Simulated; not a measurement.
# TlCl (model cell, started as layered BN type): phonon inputs changed

Wanted: the effect of changed and faulty phonon settings on TlCl (model cell, started as layered BN type).

Method: DFT PBEsol, scalar-relativistic, plane waves, PAW.

The structure was built from a prototype and need not be the compound's stable phase.

## 1. The starting structure

The structure is hexagonal, space group P6_3/mmc (No. 194). Conventional cell: a = 5.348 Å, b = 5.348 Å, c = 6.305 Å, α = 90.00°, β = 90.00°, γ = 120.00°. Nearest to Tl lie 5 Cl at 3.09 to 3.15 Å. Nearest to Cl lie 5 Tl at 3.09 to 3.15 Å. Farther neighbours and most contacts between anions are not listed.

As a file:

```cif
data_structure
_symmetry_space_group_name_H-M 'P6_3/mmc'
_symmetry_Int_Tables_number 194
_cell_length_a 5.3483
_cell_length_b 5.3483
_cell_length_c 6.3054
_cell_angle_alpha 90.000
_cell_angle_beta 90.000
_cell_angle_gamma 120.000
_cell_volume 156.20
loop_
_atom_site_label
_atom_site_type_symbol
_atom_site_symmetry_multiplicity
_atom_site_Wyckoff_symbol
_atom_site_fract_x
_atom_site_fract_y
_atom_site_fract_z
_atom_site_occupancy
Tl1 Tl 2 c 0.33333 0.66667 0.25000 1
Cl1 Cl 2 d 0.66667 0.33333 0.25000 1
```

## 2. Modes at Γ

The cell comes from relaxations at this level that are not shown. The zone centre comes first: it holds the modes that light can see, as far as symmetry allows. The response to a homogeneous field gives the Born charges and the dielectric tensor, and its change with displacement the Raman tensors.

Input file input.yaml:

```yaml
crystal:
  lattice:
    - [5.3483464828, 0.0, 0.0]
    - [-2.6741732414, 4.6318039224, 0.0]
    - [0.0, 0.0, 6.3053847926]
  atoms:
    - { symbol: Tl, position: [0.3333333333, 0.6666666667, 0.25] }
    - { symbol: Tl, position: [0.6666666667, 0.3333333333, 0.75] }
    - { symbol: Cl, position: [0.6666666667, 0.3333333333, 0.25] }
    - { symbol: Cl, position: [0.3333333333, 0.6666666667, 0.75] }
kpoints:
  mp_grid: { grid: [6, 6, 4] }
hamiltonian:
  xc: pbesol
scf:
  occupations: { method: fixed }
output:
  eigenvalues: true
phonons:
  method: dfpt
  dielectric: true
  rigid_motions: translations
  raman: true
```

Command:

```sh
> dft run input.yaml --threads 4 --pin off --max-ram 7168MiB --backend cpu --events-out ev --progress --plain --runs-dir out
```

Numbers of over 12 decimals in the logs are rounded to 6 here.

Log:

```text
Engine: dft, aarch64-unknown-linux-gnu
Pseudopotentials: kind: paw
Pseudopotential: Tl, paw, valence charge 13, recommended cutoff 420 eV (normal), Tl.paw
Pseudopotential: Cl, paw, valence charge 7, recommended cutoff 420 eV (normal), Cl.paw
Functional definition: PBEsol
  exchange = pbesol_x
  correlation = pbesol_c
Crystal: 4 atoms, lattice volume = 156.200 Å³
Basis set: ecut = 420 eV, 3039 PW (Γ), exchange–correlation on 72×72×96 points (8 copies of the dense FFT grid, shifted against one another)
Bands: 24, of which v1, the nominal top of the filled ones, is band 20 counted from 1 (19 counted from 0)
Symmetry: 24 space group operations
k-points: 47 of 144 (irreducible under 2 space group operations, time reversal used)
Non-local potential: Tl, projectors of the file, l = 0: 2, l = 1: 2, l = 2: 2, l = 3: 1
Non-local potential: Cl, projectors of the file, l = 0: 2, l = 1: 2, l = 2: 2
PAW form: soft (Blöchl's): semilocal exchange-correlation on the pseudo side does not see the compensation charge
PAW frozen core: Tl, regenerated for the run's functional, and the local potential with it (the file was generated under x = pbe(κ = 0.804, μ = 0.219515), c = pbe(β = 0.066725))
PAW frozen core: Cl, regenerated for the run's functional, and the local potential with it (the file was generated under x = pbe(κ = 0.804, μ = 0.219515), c = pbe(β = 0.066725))
PAW one-centre angular grid: Tl, 590 points (default); XC on 64 Gauss nodes
PAW one-centre angular grid: Cl, 110 points (default); XC on 64 Gauss nodes
Initial density: superposition of atomic densities (neutral atoms: chi_scale 0, normalization atom), corrected by the library's trained network
Initial wavefunctions: pseudopotential atomic-orbital guess
Functional: x = pbesol(κ = 0.804, μ = 0.123457), c = pbesol(β = 0.046)
SCF iter   1: F=—  HF=-24716.473002 eV  |F-HF|=—  |Δ(HF+E_count)|=         —  Δρ=3.14e-3  dr2=2.48e-2  ethr=1.77e-3  ⟨swp⟩=4.5  Hψ=4103  notcnv=0  defer=68
preconditioner: auto → Resta (q_TF=auto, 2.174 Å⁻¹)  ε∞=3.7  [insulator: Δε(μ)=3.074 eV  Ē_g=11.519 eV  n_scr=22 (ndim 8)  ℏωp=18.8 eV  f_vac=0.215  ε∞_Penn≈3.7]
SCF iter   2: F=—  HF=-24716.464419 eV  |F-HF|=—  |Δ(HF+E_count)|=   8.58e-3  Δρ=9.26e-4  dr2=1.69e-3  ethr=6.21e-5  ⟨swp⟩=2.4  Hψ=2153  notcnv=0  defer=94
SCF iter   3: F=—  HF=-24716.465211 eV  |F-HF|=—  |Δ(HF+E_count)|=   7.92e-4  Δρ=3.49e-4  dr2=2.08e-4  ethr=4.23e-6  ⟨swp⟩=2.1  Hψ=1612  notcnv=0  defer=94
SCF iter   4: F=—  HF=-24716.465810 eV  |F-HF|=—  |Δ(HF+E_count)|=   5.99e-4  Δρ=5.67e-5  dr2=1.40e-5  ethr=5.20e-7  ⟨swp⟩=2.0  Hψ=1598  notcnv=0  defer=94
SCF iter   5: F=—  HF=-24716.465879 eV  |F-HF|=—  |Δ(HF+E_count)|=   6.89e-5  Δρ=2.20e-5  dr2=2.20e-6  ethr=3.51e-8  ⟨swp⟩=2.0  Hψ=1615  notcnv=0  defer=58
SCF iter   6: F=—  HF=-24716.465881 eV  |F-HF|=—  |Δ(HF+E_count)|=   1.69e-6  Δρ=6.23e-6  dr2=6.44e-8  ethr=5.49e-9  ⟨swp⟩=2.5  Hψ=2051  notcnv=0  defer=29
SCF iter   7: F=—  HF=-24716.465881 eV  |F-HF|=—  |Δ(HF+E_count)|=   6.98e-8  Δρ=1.07e-6  dr2=2.84e-9  ethr=1.61e-10  ⟨swp⟩=2.0  Hψ=1932  notcnv=0  defer=35
SCF iter   8: F=-24716.465881 eV  HF=-24716.465881 eV  |F-HF|=2.84e-10  |Δ(HF+E_count)|=   4.01e-9  Δρ=1.72e-7  dr2=6.34e-11  ethr=1.00e-12  ⟨swp⟩=7.7  Hψ=7643  notcnv=0
SCF 1 converged in 8 iterations: F = -24716.465881 eV  dr2 = 6.34e-11
  greatest PAW one-centre occupation: 0.967 electrons in one spin orbital (limit 2), on the Tl atom at site 1 (counted from 0), in its partial waves of l = 2
DFPT response loops at Γ: preconditioner auto → none (the input reference at scf.mixing.eps_inf says where Resta's filter doesn't serve); β = 0.50; Broyden in place of MSR1
── the response to a field inside a basis, on 8×8×6 k-points: an SCF that follows is theirs, and a resumed run solves both again ──
Bands: 21, of which v1, the nominal top of the filled ones, is band 20 counted from 1 (19 counted from 0)
k-points: 60
Initial density: handed on by an earlier stage of this run
Initial wavefunctions: pseudopotential atomic-orbital guess (no wavefunctions were taken with the density)
Eigensolver: Dense (60 Hₖ)
SCF iter   1: F=—  HF=-24716.460720 eV  |F-HF|=—  |Δ(HF+E_count)|=         —  Δρ=9.36e-5  dr2=5.12e-6  ethr=1.00e-1
preconditioner: auto → Resta (q_TF=auto, 2.174 Å⁻¹)  ε∞=4.0  [insulator: Δε(μ)=3.251 eV  Ē_g=10.774 eV  n_scr=22 (ndim 8)  ℏωp=18.8 eV  f_vac=0.213  ε∞_Penn≈4.0]
SCF iter   2: F=—  HF=-24716.460722 eV  |F-HF|=—  |Δ(HF+E_count)|=   1.97e-6  Δρ=5.14e-5  dr2=1.30e-6  ethr=1.28e-8
SCF iter   3: F=—  HF=-24716.460723 eV  |F-HF|=—  |Δ(HF+E_count)|=   9.35e-7  Δρ=4.95e-6  dr2=5.25e-8  ethr=3.25e-9
SCF iter   4: F=—  HF=-24716.460723 eV  |F-HF|=—  |Δ(HF+E_count)|=   6.70e-9  Δρ=1.43e-6  dr2=3.32e-9  ethr=1.31e-10
SCF iter   5: F=-24716.460723 eV  HF=-24716.460723 eV  |F-HF|=3.13e-10  |Δ(HF+E_count)|=   4.79e-9  Δρ=2.14e-7  dr2=9.17e-11  ethr=8.29e-12
SCF 1 converged in 5 iterations: F = -24716.460723 eV  dr2 = 9.17e-11
  greatest PAW one-centre occupation: 0.967 electrons in one spin orbital (limit 2), on the Tl atom at site 0 (counted from 0), in its partial waves of l = 2
DFPT response loops at Γ: mixed as the last ones told, above
DFPT response loops at Γ: mixed as the last ones told, above
WARN: field response: ε∞ stands inside a basis, on 8×8×6 points; the force constants stand on the 6×6×4 k-mesh, whose period is 13.12 times the interband length at k = (0.3333, 0.3333, -0.5000), direct gap 3.195 eV, under 14: take them and everything formed from them as unconverged, and compare with a denser kpoints.mp_grid
SCF converged after 8 iterations
Free energy (F): -24716.465881 eV
Harris-Foulkes:  -24716.465881 eV  (|F-HF|=2.84e-10)
Internal energy: -24716.465881 eV  (E = F + TS)
E sigma→0 (E₀):  -24716.465881 eV
Fermi energy:    2.259736 eV
--- Per-component energies (eV) ---
  E_band       = -195.143620
  E_kinetic    = 983.354618
  E_local      = -3168.089958  (includes V_loc(G=0)·N_el)
  E_nonlocal   = 697.859144
  E_hartree    = 1175.823155
  E_xc         = -669.578242
  E_vxc        = -526.288132  (∫ρ·V_xc dr)
  E_paw        = -21313.344748  (= ΣΔE_a)
  E_vpaw       = -533.625678  (= ΣTr[D̂ρ^β])
  E_aug_tail   = 0.000253  (compensation charges beyond the density's cutoff)
  E_ewald      = -2422.723497
  E_core_change = 0.233394  (= ΣΔE_core)
  E_smearing   = -0.000000  (= −TS)
  E_closure    = 0.000000  (closes the sum)
  Σ components = -24716.465881   (vs F -24716.465881, Δ=0.00e0)
--- Band table (eV; the first three rows and the last of 47) ---
  k-point 0: bands = [... 16 lower, 0.0292, 0.4015, 0.4812, 0.4812, 6.7787, 6.7787, 7.1866, 7.1866]
  k-point 1: bands = [... 16 lower, 0.4134, 0.4275, 0.4275, 1.0037, 6.6977, 6.6977, 6.9887, 6.9887]
  k-point 2: bands = [... 16 lower, 0.2780, 0.2780, 1.4328, 1.4328, 6.4276, 6.4276, 6.7161, 6.7161]
  k-point 46: bands = [... 16 lower, 0.1922, 0.4492, 1.6798, 1.7447, 5.8544, 6.1137, 7.1789, 7.6613]
--- Phonons (Γ-DFPT): 4 representative perturbations + reference, on 47 of 144 k-points (Σ response iterations 12) ---
  k mesh reduced under 2 symmetry operations, with k and −k counted as one. Each operation leaves every solved perturbation unchanged. A smaller set is not considered because the run solves the response to a homogeneous field
  ASR residual: 7.533e-5 → 0.000e0 eV/Å²; symmetrization residual: 1.233e-5 eV/Å²
  ASR residual per site (eV/Å²): 7.53e-5 7.53e-5 6.23e-5 6.23e-5
  Γ frequencies (cm⁻¹): 0.00 0.00 0.00 20.57 20.57 32.81 58.31 75.58 94.53 94.53 104.20 104.20
  ε∞ (high-frequency dielectric tensor):
        3.322391     0.000000     0.000000
        0.000000     3.322391     0.000000
        0.000000     0.000000     3.994356
  ε⁰ (static dielectric tensor: ions relaxed, cell fixed):
        7.517177     0.000000     0.000000
        0.000000     7.517177    -0.000000
        0.000000    -0.000000    18.108464
  ε⁰ − ε∞ (ionic part):
        4.194786     0.000000     0.000000
        0.000000     4.194786    -0.000000
        0.000000    -0.000000    14.114107
  softest optical mode at Γ: 20.57 cm⁻¹; the repairs (sum rule, projections) moved no ω² at Γ by more than (1.27 cm⁻¹)²
  Born effective charges Z* (e; rows j = field, columns β = displacement):
    site 0:
         1.47785    0.00000    0.00000
         0.00000    1.47785    0.00000
         0.00000    0.00000    1.96630
    site 1:
         1.47785   -0.00000    0.00000
         0.00000    1.47785    0.00000
         0.00000    0.00000    1.96630
    site 2:
        -1.47785   -0.00000    0.00000
        -0.00000   -1.47785    0.00000
         0.00000    0.00000   -1.96630
    site 3:
        -1.47785   -0.00000    0.00000
         0.00000   -1.47785    0.00000
         0.00000    0.00000   -1.96630
  Z* charge neutrality: 6.535e-3 e pre-enforcement
  solved inside a basis spanned on kpoints, on 8×8×6 k-points transformed towards the longest dipole: ε∞ is read to err by 1.4e-2, Z* by 1.6e-2 e (field_mesh: kpoints solves on kpoints); Z* is corrected for what the basis lacks
  Raman tensors (in the event stream and the table raman_tensors.tsv): an entry may err by 1.1e-2 Å², one of the second-order susceptibility by 5.4e-20 pm/V (basis, points and sum rule); their sum over the sites missed zero by 8.882e-16 Å² ahead of its enforcement
  optical modes at Γ without the LO–TO term, one row a degenerate level:
      ω (cm⁻¹)  modes    IR ((D/Å)²/amu)  static Raman (Å⁴/amu)  depolarisation
         20.57      2             0.0000                 0.0002           0.750
         32.81      1             0.0000                 0.0000               —
         58.31      1             0.0000                 0.0000               —
         75.58      1             5.9053                 0.0000               —
         94.53      2             0.0000               168.4967           0.750
        104.20      2             6.6716                 0.0000               —
  optical modes at Γ + LO–TO along q̂ = [1.0000, 0.0000, 0.0000]:
      ω (cm⁻¹)  modes    IR ((D/Å)²/amu)  static Raman (Å⁴/amu)  depolarisation
         20.57      2             0.0000                 0.0002           0.750
         32.81      1             0.0000                 0.0000               —
         58.31      1             0.0000                 0.0000               —
         75.58      1             5.9053                 0.0000               —
         94.53      2             0.0000               168.4967           0.750
        104.20      1             3.3358                 0.0000               —
        156.74      1             3.3358                 0.0000               —
  optical modes at Γ + LO–TO along q̂ = [0.0000, 1.0000, 0.0000]:
      ω (cm⁻¹)  modes    IR ((D/Å)²/amu)  static Raman (Å⁴/amu)  depolarisation
         20.57      2             0.0000                 0.0002           0.750
         32.81      1             0.0000                 0.0000               —
         58.31      1             0.0000                 0.0000               —
         75.58      1             5.9053                 0.0000               —
         94.53      2             0.0000               168.4967           0.750
        104.20      1             3.3358                 0.0000               —
        156.74      1             3.3358                 0.0000               —
  optical modes at Γ + LO–TO along q̂ = [0.0000, 0.0000, 1.0000]:
      ω (cm⁻¹)  modes    IR ((D/Å)²/amu)  static Raman (Å⁴/amu)  depolarisation
         20.57      2             0.0000                 0.0002           0.750
         32.81      1             0.0000                 0.0000               —
         58.31      1             0.0000                 0.0000               —
         94.53      2             0.0000               168.4967           0.750
        104.20      2             6.6716                 0.0000               —
        160.93      1             5.9053                 0.0000               —
```

Run time: 4.1 min. Hardware: 4 threads of Arm Neoverse V2, shared host; peak memory 2 GiB; 16 min of CPU time.

Reading the cycles: dr2 is the Hartree energy of the density residual (eV), the measure of convergence; HF is the Harris–Foulkes estimate of the energy, which meets the free energy F at convergence.

Numbers from this step:

```yaml
gap_on_the_k_mesh: 3.147 eV
volume_per_atom: 39.05 Å³
sum_rule_residual_before_enforcement: 7.53e-5 eV/Å²
miss_of_the_charge_sum_rule: 0.006535 e
estimated_error_of_the_dielectric_tensor: 0.01449
estimated_error_of_the_born_charges: 0.01611 e
point_group: 6/mmm
highest_optical_mode_at_the_zone_centre_no_lo_to_term: 104.2 cm⁻¹
lowest_optical_zone_centre_mode: 20.57 cm⁻¹
mean_high_frequency_dielectric_constant: 3.546
largest_born_charge_third_of_the_trace: 1.641 e
mean_static_dielectric_constant: 11.05
top_of_the_zone_centre_spectrum_with_the_field: 160.9 cm⁻¹
```

Without the LO-TO term. Patterns of degenerate modes are one choice out of their space. Modes at Γ, with each element's share of the kinetic energy:

```tsv
mode	frequency (cm⁻¹)	symmetry	Tl %	Cl %
1	0.0	acoustic	85	15
2	0.0	acoustic	85	15
3	0.0	acoustic	85	15
4	20.6	E2g	82	18
5	20.6	E2g	82	18
6	32.8	B1g	62	38
7	58.3	B1g	38	62
8	75.6	A2u	15	85
9	94.5	E2g	18	82
10	94.5	E2g	18	82
11	104.2	E1u	15	85
12	104.2	E1u	15	85
```

Displacements in mode 4 (20.6 cm⁻¹), the largest set to 1:
```
Tl1  0.11  0.90  0.00
Tl2 -0.11 -0.90  0.00
Cl3  0.13  1.00  0.00
Cl4 -0.13 -1.00  0.00
```

Displacements in mode 12 (104.2 cm⁻¹), the largest set to 1:
```
Tl1  0.00 -0.17  0.00
Tl2  0.00 -0.17  0.00
Cl3  0.00  1.00  0.00
Cl4  0.00  1.00  0.00
```

Before it was imposed, the acoustic sum rule was missed by 7.5e-5 eV/Å² and the charge sum rule by 0.0065 e. Small misses are needed for a sound result but don't prove that mesh and cutoff are converged. The lowest optical mode is real, 20.6 cm⁻¹.

The log warns of the k mesh: “the force constants stand on the 6×6×4 k-mesh, whose period is 13.12 times the interband length at k = (0.3333, 0.3333, -0.5000), direct gap 3.195 eV, under 14: take them and everything formed from them as unconverged”.

(Part 1 of 2 ends here.)

[Logs are printed without paths, hosts, clocks, repeated set-up lines and the standing remarks that a program may print on its own settings, such as how far it seeks lower states.]

[Hosts, paths, dates, database ids (printed as entryN), source tags and the programs' standing remarks are cut or masked in the printed files.]
